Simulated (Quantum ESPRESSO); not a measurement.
# Ta(100) under a row of overlayers, part 2 of 8

Wanted: work-function changes of Ta(100) along a row of adsorbates.

Quantum ESPRESSO 7.5; plane-wave DFT, PBE, GBRV ultrasoft pseudopotentials.

So far. Step 2 (Relaxation with pw.x, clean face, with nosym = False): The message: “checkallsym (1): some of the original symmetry operations not satisfied”. The slab starts symmetric, and holding atoms on one side alone breaks that symmetry at the first step; without symmetry the check falls away, at the price of more k points. Step 3 (Relaxing the ions, clean face): The relaxation lowers the energy by 32 meV an atom. On the free atoms the largest force ends at 0.001 eV/Å.

## Step 4: Ground state, clean face

Open boundaries by another road: assume_isolated = 'esm' with bc1, the slab centred on z = 0.

The input, clean.esm.in:

```
&control
  prefix = 'clean.esm'
  outdir = './out'
  pseudo_dir = './pseudo'
  calculation = 'scf'
  tprnfor = .true.
/
&system
  ibrav = 0
  nat = 5
  ntyp = 1
  ecutwfc = 40
  ecutrho = 200
  occupations = 'smearing'
  smearing = 'mv'
  degauss = 0.02
  assume_isolated = 'esm'
  esm_bc = 'bc1'
/
&electrons
  conv_thr = 1e-07
  mixing_beta = 0.4
  electron_maxstep = 120
  mixing_mode = 'local-TF'
/
ATOMIC_SPECIES
  Ta  180.9479  ta_pbe_v1.uspp.F.UPF
CELL_PARAMETERS angstrom
  3.31000000000000 0.00000000000000 0.00000000000000
  0.00000000000000 3.31000000000000 0.00000000000000
  0.00000000000000 0.00000000000000 22.62000000000000
ATOMIC_POSITIONS crystal
  Ta  0.000000000000 0.000000000000 -0.142308497400
  Ta  0.500000000000 0.500000000000 -0.069143157000
  Ta  0.000000000000 0.000000000000 0.004022183400
  Ta  0.499999989500 0.500000003700 0.078880649600
  Ta  -0.000000011500 0.000000006400 0.142308497400
K_POINTS automatic
  8 8 1 0 0 0
```

Command:

```console
$ OMP_NUM_THREADS=1 mpirun -n 4 pw.x -nk 4 -in clean.esm.in > clean.esm.out
```

What it wrote:

```text
[banner, memory and clock lines left out]
Program PWSCF v.7.5 starts
[citation notice left out]

[...]
Message from routine setup:
[...]
bravais-lattice index     =            0
     lattice parameter (alat)  =       6.2550  a.u.
     unit-cell volume          =    1672.4194 (a.u.)^3
     number of atoms/cell      =            5
     number of atomic types    =            1
     number of electrons       =        65.00
     number of Kohn-Sham states=           40
     kinetic-energy cutoff     =      40.0000  Ry
     charge density cutoff     =     200.0000  Ry
     scf convergence threshold =      1.0E-07
     mixing beta               =       0.4000
     number of iterations used =            8  local-TF  mixing
     Exchange-correlation= SLA  PW   PBE  PBE
                           (   1   4   3   4   0   0   0)

     Effective Screening Medium Method
     Boundary Conditions: Vacuum-Slab-Vacuum
     total charge in unit cell        =   0.0000
     grid points for fit at edges     =        4

[...]
PseudoPot. # 1 for Ta read from file:
     ./pseudo/ta_pbe_v1.uspp.F.UPF
     Pseudo is Ultrasoft + core correction, Zval = 13.0
     Generated by new atomic code, or converted to UPF format
     Using radial grid of  921 points,  7 beta functions with:
                l(1) =   0
                l(2) =   0
                l(3) =   1
                l(4) =   1
                l(5) =   2
                l(6) =   2
                l(7) =   3
     Q(r) pseudized with  6 coefficients,  rinner =    1.300   1.300   1.300
                                                       1.300   1.300   1.300
                                                       1.300

     atomic species   valence    mass     pseudopotential
     Ta               13.00   180.94790     Ta( 1.00)

      8 Sym. Ops. (no inversion) found

[...]
number of k points=    15  Marzari-Vanderbilt smearing, width (Ry)=  0.0200
[...]
Dense  grid:    79701 G-vectors     FFT dimensions: (  30,  30, 200)

     Smooth grid:    57253 G-vectors     FFT dimensions: (  25,  25, 180)

     Initial potential from superposition of free atoms

     starting charge      64.9944, renormalised to      65.0000

     negative rho (up, down):  4.697E-01 0.000E+00
     Starting wfcs are   65 randomized atomic wfcs

     per-process dynamical memory:    75.3 Mb

     Self-consistent Calculation

     iteration #  1     ecut=    40.00 Ry     beta= 0.40
     Davidson diagonalization with overlap
     ethr =  1.00E-02,  avg # of iterations =  1.2

     negative rho (up, down):  4.745E-01 0.000E+00

     total energy              =    -709.13298715 Ry
     estimated scf accuracy    <       3.96981107 Ry

     iteration #  2     ecut=    40.00 Ry     beta= 0.40
[...]
negative rho (up, down):  4.879E-01 0.000E+00

[...]
total energy              =    -708.77139184 Ry
     estimated scf accuracy    <       2.24617841 Ry

     iteration #  3     ecut=    40.00 Ry     beta= 0.40
[...]
negative rho (up, down):  4.778E-01 0.000E+00

[...]
total energy              =    -708.84632700 Ry
     estimated scf accuracy    <       1.42483574 Ry

     iteration #  4     ecut=    40.00 Ry     beta= 0.40
[...]
negative rho (up, down):  4.806E-01 0.000E+00

[...]
total energy              =    -709.14891628 Ry
     estimated scf accuracy    <       1.77105627 Ry

     iteration #  5     ecut=    40.00 Ry     beta= 0.40
[...]
negative rho (up, down):  4.843E-01 0.000E+00

[...]
total energy              =    -709.04004675 Ry
     estimated scf accuracy    <       2.12015223 Ry

     iteration #  6     ecut=    40.00 Ry     beta= 0.40
[...]
negative rho (up, down):  4.824E-01 0.000E+00

[...]
total energy              =    -709.08159154 Ry
     estimated scf accuracy    <       0.62613164 Ry

[...]
iteration # 53     ecut=    40.00 Ry     beta= 0.40
[...]
negative rho (up, down):  4.880E-01 0.000E+00

[...]
total energy              =    -709.13048988 Ry
     estimated scf accuracy    <       0.00000460 Ry

     iteration # 54     ecut=    40.00 Ry     beta= 0.40
[...]
negative rho (up, down):  4.881E-01 0.000E+00

[...]
total energy              =    -709.13047575 Ry
     estimated scf accuracy    <       0.00000198 Ry

     iteration # 55     ecut=    40.00 Ry     beta= 0.40
[...]
negative rho (up, down):  4.881E-01 0.000E+00

[...]
total energy              =    -709.13047268 Ry
     estimated scf accuracy    <       0.00000027 Ry

     iteration # 56     ecut=    40.00 Ry     beta= 0.40
[...]
c_bands:  1 eigenvalues not converged
[...]
negative rho (up, down):  4.880E-01 0.000E+00

[...]
End of self-consistent calculation

          k = 0.0000 0.0000 0.0000 (  7143 PWs)   bands (ev):

   -72.1568 -71.8426 -71.2379 -71.1398 -70.9257 -38.6813 -38.5099 -38.5099
   -38.4687 -38.3036 -38.3036 -37.9455 -37.7923 -37.7923 -37.6307 -37.4345
   -37.4345 -37.2966 -37.1807 -37.1807 -11.4080  -9.9523  -8.0179  -7.6795
    -7.4173  -6.8551  -6.8468  -5.1047  -4.0193  -3.8399  -3.4135  -3.4135
    -3.3274  -3.1931  -3.1930  -2.7660  -2.7651  -2.7651  -2.5896  -1.3005

          k = 0.0000 0.1250 0.0000 (  7139 PWs)   bands (ev):

   -72.1554 -71.8405 -71.2328 -71.1420 -70.9268 -38.6852 -38.5458 -38.5016
   -38.4868 -38.3407 -38.2854 -37.9311 -37.8676 -37.7769 -37.5698 -37.4790
   -37.4436 -37.2648 -37.2037 -37.2018 -11.0830  -9.6946  -7.8972  -7.4774
    -7.2028  -6.9209  -6.5057  -5.1266  -4.2317  -3.9979  -3.9320  -3.7971
    -3.5678  -3.2446  -3.1162  -3.1082  -2.7684  -1.9408  -1.8863  -1.8445

[...]
the Fermi energy is    -3.8624 ev

!    total energy              =    -709.13047824 Ry
     estimated scf accuracy    <       0.00000006 Ry
     smearing contrib. (-TS)   =      -0.00061424 Ry
     internal energy E=F+TS    =    -709.12986399 Ry

     The total energy is F=E-TS. E is the sum of the following terms:
     one-electron contribution =    6821.67500632 Ry
     hartree contribution      =   -3433.06159376 Ry
     xc contribution           =    -210.88961458 Ry
     ewald contribution        =   -3886.85366197 Ry

     convergence has been achieved in  56 iterations

     negative rho (up, down):  4.880E-01 0.000E+00

     Forces acting on atoms (cartesian axes, Ry/au):

     atom    1 type  1   force =     0.00000000    0.00000000    0.05548131
     atom    2 type  1   force =     0.00000000    0.00000000   -0.05956753
     atom    3 type  1   force =     0.00000000    0.00000000    0.00424329
     atom    4 type  1   force =     0.00000000    0.00000000   -0.00002410
     atom    5 type  1   force =     0.00000000    0.00000000   -0.00014785

     Total force =     0.081514     Total SCF correction =     0.001146

[...]
```

It took 2.3 min on 4 MPI ranks of Intel Xeon Platinum 8559C (Emerald Rapids), shared host; peak memory 0.92 GiB.

Numbers from this step:

* free energy: -9648.2117 eV
* Fermi energy: -3.862 eV
* vacuum line at the lower end of the cell, over the Fermi level: 3.978 eV
* vacuum line at the upper end of the cell, over the Fermi level: 3.747 eV

The potential energy, planar mean oscillates, so the rows of the table below give means over windows of 1 Å about each position, cut where the curve ends. Its maxima inside the range that stand out by 2 % of the span (Å: eV): -1.6: -4.87, 0.1: -4.93, 1.7: -4.95. Its minima: -2.5: -6.16, -0.8: -6.17, 0.9: -5.81, 2.5: -8.03.

Electrostatic potential energy of an electron; zero at the Fermi level. The potential energy, planar mean by z; means over each step:

```csv
z (Å),"potential energy, planar mean (eV)"
-11,3.98
-10,3.98
-9,3.98
-8,3.98
-7,3.96
-6,3.82
-5,2.79
-4,-2.56
-3,-5.59
-2,-5.45
-1,-5.69
0,-5.24
1,-5.53
2,-6.06
3,-6.39
4,-2.43
5,2.67
6,3.61
7,3.73
8,3.74
9,3.75
10,3.75
11,3.75
```

The vacuum levels are read from the outermost 0.7 Å of the cell on either side.

The run needed 56 iterations to bring the estimated error under 1e-07 Ry; the largest force on any atom, held or free, is 1.53 eV/Å.

Inside the slab this potential holds the local part of the pseudopotentials, which can be repulsive at the nuclei; only its value in the vacuum has a meaning of its own.

## Step 5: Projections on atomic orbitals, clean face

projwfc.x splits the states by atom and orbital; the spilling says how much the atomic basis misses.

The input, clean.pdos.in:

```
&projwfc
  prefix = 'clean.esm'
  outdir = './out'
  filpdos = 'clean.pdos'
  Emin = -11.862
  Emax = 0.138
  DeltaE = 0.1
  ngauss = 0
  degauss = 0.01
/
```

Command:

```console
$ OMP_NUM_THREADS=1 mpirun -n 4 projwfc.x -in clean.pdos.in > clean.pdos.out
```

What it wrote:

```text
[banner, memory and clock lines left out]
Program PROJWFC v.7.5 starts

          URL

     ./out/clean.esm.save/

     IMPORTANT: XC functional enforced from input :
     Exchange-correlation= PBE
                           (   1   4   3   4   0   0   0)
     Any further DFT definition will be discarded
     Please, verify this is what you really want

     negative rho (up, down):  4.880E-01 0.000E+00

     Gaussian broadening (read from input): ngauss,degauss=   0    0.010000

     Calling projwave ....
     one sub-group per band group will be used

     linear algebra parallelized on   4 procs

  Problem Sizes
  natomwfc =           65
  nx       =           33
  nbnd     =           40
  nkstot   =           15
  npwx     =         1809
  nkb      =          125

     Atomic states used for projection
     (read from pseudopotential files):

     state #   1: atom   1 (Ta ), wfc  1 (l=0 m= 1)
     state #   2: atom   1 (Ta ), wfc  2 (l=1 m= 1)
     state #   3: atom   1 (Ta ), wfc  2 (l=1 m= 2)
     state #   4: atom   1 (Ta ), wfc  2 (l=1 m= 3)
     state #   5: atom   1 (Ta ), wfc  3 (l=2 m= 1)
     state #   6: atom   1 (Ta ), wfc  3 (l=2 m= 2)
     state #   7: atom   1 (Ta ), wfc  3 (l=2 m= 3)
     state #   8: atom   1 (Ta ), wfc  3 (l=2 m= 4)
     state #   9: atom   1 (Ta ), wfc  3 (l=2 m= 5)
     state #  10: atom   1 (Ta ), wfc  4 (l=0 m= 1)
     state #  11: atom   1 (Ta ), wfc  5 (l=1 m= 1)
     state #  12: atom   1 (Ta ), wfc  5 (l=1 m= 2)
     state #  13: atom   1 (Ta ), wfc  5 (l=1 m= 3)
     state #  14: atom   2 (Ta ), wfc  1 (l=0 m= 1)
     state #  15: atom   2 (Ta ), wfc  2 (l=1 m= 1)
     state #  16: atom   2 (Ta ), wfc  2 (l=1 m= 2)
     state #  17: atom   2 (Ta ), wfc  2 (l=1 m= 3)
     state #  18: atom   2 (Ta ), wfc  3 (l=2 m= 1)
     state #  19: atom   2 (Ta ), wfc  3 (l=2 m= 2)
     state #  20: atom   2 (Ta ), wfc  3 (l=2 m= 3)
     state #  21: atom   2 (Ta ), wfc  3 (l=2 m= 4)
     state #  22: atom   2 (Ta ), wfc  3 (l=2 m= 5)
     state #  23: atom   2 (Ta ), wfc  4 (l=0 m= 1)
     state #  24: atom   2 (Ta ), wfc  5 (l=1 m= 1)
     state #  25: atom   2 (Ta ), wfc  5 (l=1 m= 2)
     state #  26: atom   2 (Ta ), wfc  5 (l=1 m= 3)
     state #  27: atom   3 (Ta ), wfc  1 (l=0 m= 1)
     state #  28: atom   3 (Ta ), wfc  2 (l=1 m= 1)
     state #  29: atom   3 (Ta ), wfc  2 (l=1 m= 2)
     state #  30: atom   3 (Ta ), wfc  2 (l=1 m= 3)
     state #  31: atom   3 (Ta ), wfc  3 (l=2 m= 1)
     state #  32: atom   3 (Ta ), wfc  3 (l=2 m= 2)
     state #  33: atom   3 (Ta ), wfc  3 (l=2 m= 3)
     state #  34: atom   3 (Ta ), wfc  3 (l=2 m= 4)
     state #  35: atom   3 (Ta ), wfc  3 (l=2 m= 5)
     state #  36: atom   3 (Ta ), wfc  4 (l=0 m= 1)
     state #  37: atom   3 (Ta ), wfc  5 (l=1 m= 1)
     state #  38: atom   3 (Ta ), wfc  5 (l=1 m= 2)
     state #  39: atom   3 (Ta ), wfc  5 (l=1 m= 3)
     state #  40: atom   4 (Ta ), wfc  1 (l=0 m= 1)
     state #  41: atom   4 (Ta ), wfc  2 (l=1 m= 1)
     state #  42: atom   4 (Ta ), wfc  2 (l=1 m= 2)
     state #  43: atom   4 (Ta ), wfc  2 (l=1 m= 3)
     state #  44: atom   4 (Ta ), wfc  3 (l=2 m= 1)
     state #  45: atom   4 (Ta ), wfc  3 (l=2 m= 2)
     state #  46: atom   4 (Ta ), wfc  3 (l=2 m= 3)
     state #  47: atom   4 (Ta ), wfc  3 (l=2 m= 4)
     state #  48: atom   4 (Ta ), wfc  3 (l=2 m= 5)
     state #  49: atom   4 (Ta ), wfc  4 (l=0 m= 1)
     state #  50: atom   4 (Ta ), wfc  5 (l=1 m= 1)
     state #  51: atom   4 (Ta ), wfc  5 (l=1 m= 2)
     state #  52: atom   4 (Ta ), wfc  5 (l=1 m= 3)
     state #  53: atom   5 (Ta ), wfc  1 (l=0 m= 1)
     state #  54: atom   5 (Ta ), wfc  2 (l=1 m= 1)
     state #  55: atom   5 (Ta ), wfc  2 (l=1 m= 2)
     state #  56: atom   5 (Ta ), wfc  2 (l=1 m= 3)
     state #  57: atom   5 (Ta ), wfc  3 (l=2 m= 1)
     state #  58: atom   5 (Ta ), wfc  3 (l=2 m= 2)
     state #  59: atom   5 (Ta ), wfc  3 (l=2 m= 3)
     state #  60: atom   5 (Ta ), wfc  3 (l=2 m= 4)
     state #  61: atom   5 (Ta ), wfc  3 (l=2 m= 5)
     state #  62: atom   5 (Ta ), wfc  4 (l=0 m= 1)
     state #  63: atom   5 (Ta ), wfc  5 (l=1 m= 1)
     state #  64: atom   5 (Ta ), wfc  5 (l=1 m= 2)
     state #  65: atom   5 (Ta ), wfc  5 (l=1 m= 3)

[... projections of each state ...]
Lowdin Charges:

     Atom #   1: total charge =  12.8817, s =  2.4382,
     Atom #   1: total charge =  12.8817, p =  6.7929, pz=  2.1959, px=  2.2985, py=  2.2985,
     Atom #   1: total charge =  12.8817, d =  3.6506, dz2=  0.7533, dxz=  0.7093, dyz=  0.7093, dx2-y2=  0.7326, dxy=  0.7460,
     Atom #   2: total charge =  13.1090, s =  2.3011,
     Atom #   2: total charge =  13.1090, p =  6.9943, pz=  2.3410, px=  2.3266, py=  2.3266,
     Atom #   2: total charge =  13.1090, d =  3.8136, dz2=  0.6542, dxz=  0.8619, dyz=  0.8619, dx2-y2=  0.6152, dxy=  0.8203,
     Atom #   3: total charge =  12.9515, s =  2.2790,
     Atom #   3: total charge =  12.9515, p =  6.9061, pz=  2.3161, px=  2.2950, py=  2.2950,
     Atom #   3: total charge =  12.9515, d =  3.7664, dz2=  0.6144, dxz=  0.8050, dyz=  0.8050, dx2-y2=  0.7182, dxy=  0.8238,
     Atom #   4: total charge =  13.1523, s =  2.2902,
     Atom #   4: total charge =  13.1523, p =  6.9579, pz=  2.3270, px=  2.3154, py=  2.3154,
     Atom #   4: total charge =  13.1523, d =  3.9043, dz2=  0.6710, dxz=  0.8732, dyz=  0.8732, dx2-y2=  0.6200, dxy=  0.8668,
     Atom #   5: total charge =  12.8598, s =  2.4137,
     Atom #   5: total charge =  12.8598, p =  6.7396, pz=  2.1719, px=  2.2839, py=  2.2839,
     Atom #   5: total charge =  12.8598, d =  3.7065, dz2=  0.7497, dxz=  0.6967, dyz=  0.6967, dx2-y2=  0.7258, dxy=  0.8375,
     Spilling Parameter:   0.0007

Note: The following floating-point exceptions are signalling: IEEE_DIVIDE_BY_ZERO IEEE_UNDERFLOW_FLAG IEEE_DENORMAL
Note: The following floating-point exceptions are signalling: IEEE_DIVIDE_BY_ZERO IEEE_UNDERFLOW_FLAG IEEE_DENORMAL
Note: The following floating-point exceptions are signalling: IEEE_DIVIDE_BY_ZERO IEEE_UNDERFLOW_FLAG IEEE_DENORMAL
Note: The following floating-point exceptions are signalling: IEEE_DIVIDE_BY_ZERO IEEE_UNDERFLOW_FLAG IEEE_DENORMAL
```

It took 2 s on 4 MPI ranks; peak memory 0.26 GiB; 7.3 s of CPU time.

This step gave:

- spilling of the projection: 7.00e-4

Projected DOS an atom over height of the atomic layer and energy from the Fermi level. Columns are the atomic layers from the bottom up.

Ten even steps from '0' (0.00 states/eV) to '9' (2.54 states/eV), each cell a mean:
```
82229
93227
63235
53334
65546
76766
55465
33122
23232
35343
33343
23332
12221
01110
01110
00000
00000
00000
00000
00000
00000
00000
```
Columns: height of the atomic layer (Å) from -3.22 to 3.22 (not evenly spaced); rows upwards: energy from the Fermi level (eV) from -8.00 to 1.00.

The atomic orbitals miss 0.1 % of the occupied states; for empty states the projections can miss much more.

(Part 2 of 8 ends here.)

[Logs are printed without paths, hosts, clocks, repeated set-up lines and the standing remarks that a program may print on its own settings, such as how far it seeks lower states.]

[Hosts, paths, dates, database ids (printed as entryN), source tags and the programs' standing remarks are cut or masked in the printed files.]

[Maps of the electrostatic potential energy from the unnamed code leave out the sawtooth potential of an applied field or a dipole correction, so their vacuum need not be flat; planar profiles and work functions include it.]
